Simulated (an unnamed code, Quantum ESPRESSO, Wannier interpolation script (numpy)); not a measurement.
# 1 ML Co on Nb(001), 1 substrate layers: anisotropy of the anomalous Hall effect

Aim: see how the Hall vector of 1 ML Co on Nb(001), 1 substrate layers follows the direction of the moments.

Calculated with the unnamed code; PBE, plane waves, spinors with spin–orbit coupling; Wannier interpolation.

This is a report of a sequence of runs, with most program output left out.

## 1. The starting structure

The cell holds 2 atoms: 1 Nb and 1 Co. Its edges and angles: a = 3.328 Å, b = 3.328 Å, c = 15.305 Å, α = 90.0°, β = 90.0°, γ = 90.0°. pseudomorphic film on a typed substrate lattice, hard-sphere layer spacings, unrelaxed, 14 A of vacuum. Vacuum lies along c.

 

## 2. Self-consistent run, the unnamed code

Without spin–orbit coupling the anomalous Hall conductivity of a collinear magnet vanishes, so the run uses two-component states. It also sets the energy scale for the windows of the Wannier step. With the coupling on, the direction of the moments lowers the symmetry and decides which components may be finite. A path through the zone is solved too, as a test for the model.

Starting order: parallel moments, majority spin along (0.00, 0.00, 1.00).

File input.yaml:

```yaml
crystal:
  lattice:
    - [3.3279, 0.0, 0.0]
    - [0.0, 3.3279, 0.0]
    - [0.0, 0.0, 15.305429]
  atoms:
    - { symbol: Nb, position: [0.0, 0.0, 0.457354] }
    - { symbol: Co, position: [0.5, 0.5, 0.542646], spin: 2.0, spin_axis: [0.0, 0.0, 1.0] }
kpoints:
  mp_grid: { grid: [6, 6, 1] }
  band_path:
    path: [[0.0, 0.0, 0.0], [0.0, 0.5, 0.0], [0.5, 0.5, 0.0], [0.0, 0.0, 0.0]]
    npoints: 15
scf:
  occupations: { method: fermi_dirac, width: 0.05 }
  n_extra_bands: 24
  max_iter: 120
hamiltonian:
  xc: pbe
  pseudopotentials: { kind: nc_fr }
magnetization:
  noncollinear: true
  spin_orbit: true
basis:
  ecutwfc: 1040.0
output:
  write_bands: true
  eigenvalues: true
checkpoint:
  write: ck
```

Command:

```console
$ dft run input.yaml --threads 2 --pin off --max-ram 6144MiB --backend cpu --events-out ev --progress --plain --runs-dir out
```

It took 3.4 min on 2 threads of Arm Neoverse V2, shared host; peak memory 1.9 GiB; 6.6 min of CPU time.

Numbers from this step:

| Item | Value |
| --- | --- |
| Fermi energy | -0.2395 eV |
| magnetization | 2.041 μB |

The run ends ferromagnetic, in the typed pattern.

The cutoff lies under the one recommended for these potentials, to save time; total energies need not be converged at it.

## 3. Overlaps and projections

Hall sums need up to millions of k-points, far too many to solve directly. Wannier functions carry the Hamiltonian from a coarse mesh to any point. States in the frozen window are kept exactly on the mesh, and the wide outer window gives the s and p orbitals states to project on.

Trial orbitals: Nb 5s, Nb 5p, Nb 4d, Co 4s, Co 4p and Co 3d (36 spinor functions). The windows are counted from the Fermi energy of the run before: outer to 38.0 eV above it, frozen to 3.0 eV.

input.yaml, the sections that differ from step 2:

```yaml
kpoints:
  mp_grid: { grid: [6, 6, 1] }
checkpoint:
  read: ck
  post_process_only: true
output:
  wannier:
    kmesh: [4, 4, 1]
    projections:
      - { species: Nb, l: s, shell: 5 }
      - { species: Nb, l: p, shell: 5 }
      - { species: Nb, l: d, shell: 4 }
      - { species: Co, l: s, shell: 4 }
      - { species: Co, l: p, shell: 4 }
      - { species: Co, l: d, shell: 3 }
    seedname: w
    disentanglement:
      window: [-5.18, 37.76]
      frozen_window: [-5.18, 2.76]
      conv_tol: 1.0e-07
      mix: 1.0
    minimise: true
    conv_tol: 1.0e-05
    max_iter: 1500
    write_tb: true
    ahc: { kmesh: [16, 16, 1], sigma_tolerance_s_per_cm: 10.0 }
# crystal, scf, hamiltonian, magnetization, basis: as in step 2
```

Wall time 8.6 min (2 threads); peak memory 3.4 GiB.

Numbers from this step:

```
gauge-invariant spread                         : 31.82 Å²
total spread                                   : 38.67 Å²
line searches of the spread                    : 59
subspace iterations                            : 837
mean miss of frozen states between mesh points : 0.01399 eV
```

The run warns that some states missed the solver's threshold; the test on the path below shows whether that reached the model.

## 4. Interpolation on dense meshes

Now the model is summed over the zone. Several meshes show the convergence; the finer ones use the symmetry of the state to skip equivalent points.

A script picks the subspace from the projections, lowers the spread by a short descent, and takes spin and orbital operators from the orthonormalised projections. Pairs of states closer than 0.02 eV are damped in the spin and orbital sums (the key broadening serves the optics alone). Meshes are rounded to multiples of the Wannier mesh, and the results are averaged over the point group, which imposes its zeros and equalities. The tops of the windows are set anew from the energies on the Wannier mesh. The cell holds 15.3 Å along the normal, vacuum included. Logs give S/cm of that cell; tables and results give the sheet's conductance, and components with a current or field along the normal have no meaning. The axis is that of the majority spin, which the programs print as a positive magnetization.

File berry.in:

```
seed = w
model = projections
fermi_energy = -0.23952
temperature = 300
threads = 2
electrons = 14
moments = -0.000 -0.000 0.260  -0.000 0.000 1.374
meshes = 48 48 1  104 104 1  156 156 1
reduce_mesh = true
outer_window = -5.18 37.57
frozen_window = -5.18 2.76
subspace_iterations = 15
spread_steps = 150
start = atomic
broadening = 0.2
plane = -0.5 -0.5 -0.0  1 0 0  0 1 0
plane_points = 61
node_window = 0.2
node_mesh = 14
tight_binding_limit = true
bands_file = bands.tsv
path = 0 0 0  0 0.5 0  0.5 0.5 0  0 0 0
check_window = 1.5
```

Command:

```console
$ python berry.py berry.in
```

Wall time 20 s (2 threads); peak memory 0.41 GiB; 31 s of CPU time.

The model follows the run's bands within 1.5 eV of the Fermi energy to 17 meV r.m.s. and 123 meV at worst, inside the 50 and 400 meV that were set as limits.

On the meshes from coarse to fine the Hall conductance at 300 K reads 1.029, 0.964 and 0.962 e²/h. The last step changes it by under 1 %, so at the Fermi energy the sum has settled for this model.

On the meshes from coarse to fine the spin Hall component z:xy at 300 K reads -0.361, -0.319 and -0.318 (hbar/e) e²/h. The last step changes it by under 1 %.

T = 300 K, mesh [156, 156, 1]. Table of anomalous Hall conductivity, xy by shift of the Fermi energy, zero at the neutral filling:

| shift of the Fermi energy (eV) | anomalous Hall conductivity, xy (e²/h) |
| --- | --- |
| -1.50 | -0.053 |
| -1.35 | -0.27 |
| -1.20 | -0.168 |
| -1.05 | -0.936 |
| -0.95 | -1.88 |
| -0.80 | -1 |
| -0.65 | -0.927 |
| -0.50 | -0.988 |
| -0.35 | -0.644 |
| -0.20 | -0.493 |
| -0.05 | 0.672 |
| 0.00 | 0.962 |
| 0.05 | 1.48 |
| 0.20 | 0.755 |
| 0.35 | -0.193 |
| 0.50 | -1.06 |
| 0.65 | -0.99 |
| 0.80 | -0.91 |
| 0.95 | -0.185 |
| 1.05 | 1.24 |
| 1.20 | 0.791 |
| 1.35 | 0.768 |
| 1.50 | 0.422 |

T = 300 K, mesh [156, 156, 1]. The spin Hall conductivity, z:xy by shift of the Fermi energy, zero at the neutral filling:

| shift of the Fermi energy (eV) | spin Hall conductivity, z:xy ((hbar/e) e²/h) |
| --- | --- |
| -1.50 | 0.121 |
| -1.40 | 0.056 |
| -1.35 | -0.034 |
| -1.25 | -0.156 |
| -1.20 | -0.205 |
| -1.10 | -0.075 |
| -1.00 | 0.211 |
| -0.95 | -0.02 |
| -0.85 | -0.552 |
| -0.75 | -0.089 |
| -0.70 | -0.132 |
| -0.60 | -0.4 |
| -0.55 | -0.43 |
| -0.45 | -0.191 |
| -0.35 | 0.228 |
| -0.30 | 0.331 |
| -0.20 | 0.334 |
| -0.10 | 0.1 |
| -0.05 | -0.089 |
| 0.00 | -0.318 |
| 0.05 | -0.619 |
| 0.10 | -0.808 |
| 0.20 | -0.326 |
| 0.30 | 0.041 |
| 0.35 | 0.094 |
| 0.45 | -0.039 |
| 0.55 | -0.216 |
| 0.60 | -0.326 |
| 0.70 | -0.117 |
| 0.75 | 0.01 |
| 0.85 | 0.017 |
| 0.95 | -0.144 |
| 1.00 | -0.024 |
| 1.10 | 0.136 |
| 1.20 | -0.115 |
| 1.25 | -0.055 |
| 1.35 | 0.054 |
| 1.40 | -0.026 |
| 1.50 | -0.013 |

## 5. Self-consistent run, the unnamed code

The moments are set along another axis, and the chain is run anew.

Starting order: parallel moments, majority spin along (1.00, 0.00, 0.00).

input.yaml, the sections that differ from step 3:

```yaml
crystal:
  lattice:
    - [3.3279, 0.0, 0.0]
    - [0.0, 3.3279, 0.0]
    - [0.0, 0.0, 15.305429]
  atoms:
    - { symbol: Nb, position: [0.0, 0.0, 0.457354] }
    - { symbol: Co, position: [0.5, 0.5, 0.542646], spin: 2.0, spin_axis: [1.0, 0.0, 0.0] }
kpoints:
  mp_grid: { grid: [6, 6, 1] }
  band_path:
    path: [[0.0, 0.0, 0.0], [0.0, 0.5, 0.0], [0.5, 0.5, 0.0], [0.0, 0.0, 0.0]]
    npoints: 15
output:
  write_bands: true
  eigenvalues: true
checkpoint:
  write: ck
# scf, hamiltonian, magnetization, basis: as in step 3
```

Command:

```console
$ dft run input.yaml --threads 2 --pin off --max-ram 6144MiB --backend cpu --events-out ev --progress --plain --runs-dir out
```

Wall time 4.6 min (2 threads); peak memory 1.9 GiB.

Read from the output:

```
Fermi energy  : -0.2396 eV
magnetization : 2.042 μB
```

The run ends ferromagnetic, in the typed pattern.

## 6. The Wannier set

The Wannier step is made anew for this run.

Trial orbitals: Nb 5s, Nb 5p, Nb 4d, Co 4s, Co 4p and Co 3d (36 spinor functions). The windows are counted from the Fermi energy of the run before: outer to 38.0 eV above it, frozen to 3.0 eV.

input.yaml, the sections that differ from step 5:

```yaml
kpoints:
  mp_grid: { grid: [6, 6, 1] }
checkpoint:
  read: ck
  post_process_only: true
output:
  wannier:
    kmesh: [4, 4, 1]
    projections:
      - { species: Nb, l: s, shell: 5 }
      - { species: Nb, l: p, shell: 5 }
      - { species: Nb, l: d, shell: 4 }
      - { species: Co, l: s, shell: 4 }
      - { species: Co, l: p, shell: 4 }
      - { species: Co, l: d, shell: 3 }
    seedname: w
    disentanglement:
      window: [-5.18, 37.76]
      frozen_window: [-5.18, 2.76]
      conv_tol: 1.0e-07
      mix: 1.0
    minimise: true
    conv_tol: 1.0e-05
    max_iter: 1500
    write_tb: true
    ahc: { kmesh: [16, 16, 1], sigma_tolerance_s_per_cm: 25.0 }
# crystal, scf, hamiltonian, magnetization, basis: as in step 5
```

It took 16 min on 2 threads; peak memory 3.8 GiB.

This step gave:

- gauge-invariant spread: 31.80 Å²
- total spread: 37.87 Å²
- line searches of the spread: 75
- subspace iterations: 1054
- mean miss of frozen states between mesh points: 0.01439 eV

The run warns that some states missed the solver's threshold; the test on the path below shows whether that reached the model.

## 7. Sums over the zone

The script again builds its own model from the overlaps and sums it.

berry.in, as its differences from that of step 4:

```diff
@@ -2,3 +2,3 @@
 model = projections
-fermi_energy = -0.23952
+fermi_energy = -0.23958
 temperature = 300
@@ -6,3 +6,3 @@
 electrons = 14
-moments = -0.000 -0.000 0.260  -0.000 0.000 1.374
+moments = 0.261 0.000 -0.000  1.374 0.000 0.000
 meshes = 48 48 1  104 104 1  156 156 1
@@ -14,3 +14,3 @@
 start = atomic
-broadening = 0.2
+broadening = 0.1
 plane = -0.5 -0.5 -0.0  1 0 0  0 1 0
```

Command:

```console
$ python berry.py berry.in
```

Wall time 42 s (2 threads); peak memory 0.41 GiB; 73 s of CPU time.

The model follows the run's bands within 1.5 eV of the Fermi energy to 7.2 meV r.m.s. and 42 meV at worst, inside the 50 and 400 meV that were set as limits.

The magnetic point group allows no Hall current in the plane, so the Hall and Nernst sums vanish at every filling.

## 8. The runs together

| run | Hall conductance, xy (e²/h) | Nernst conductance, xy (nA/K) | miss along the path near the Fermi energy, r.m.s. (eV) | core-minutes |
| --- | --- | --- | --- | --- |
| spin along (0.00, 0.00, 1.00) | 0.962 | -2.25 | 0.0170 | 25 |
| spin along (1.00, 0.00, 0.00) | 0 | 0 | 0.00720 | 42 |

## 9. Outcome

* Hall conductance, xy, spin along (0.00, 0.00, 1.00): 0.962 e²/h
* Hall conductance, xy, spin along (1.00, 0.00, 0.00): 0 e²/h

**Reading.** The sheet's Hall conductance is 0.962 e²/h with the spin along the normal and 0 e²/h with it in the plane, where the symmetry of this direction forbids it at every filling. The free energy is lowest for spin along (0.00, 0.00, 1.00), by 0.12 meV a cell; on these meshes that difference is a rough guide at best. Only the intrinsic part is computed; wherever there are carriers, scattering adds side-jump and skew parts of either sign. The typed magnetic state was kept; it was not shown to be the lowest, and a real sample may order otherwise. The atoms were not relaxed.

[Logs and program files are shortened in this print: banners, set-up blocks, solver, clock and traceback lines can be left out without a mark of their own.]

[Logs are printed without paths, hosts, clocks, repeated set-up lines and the standing remarks that a program may print on its own settings, such as how far it seeks lower states.]

[Hosts, paths, dates, database ids (printed as entryN), source tags and the programs' standing remarks are cut or masked in the printed files.]

[Where a cell is said to come from a database of computed structures, the database is the Materials Project.]

[Lattice constants of own cells that a recipe calls measured were typed without a cited source.]

[This study's Quantum ESPRESSO runs used version 7.5.]
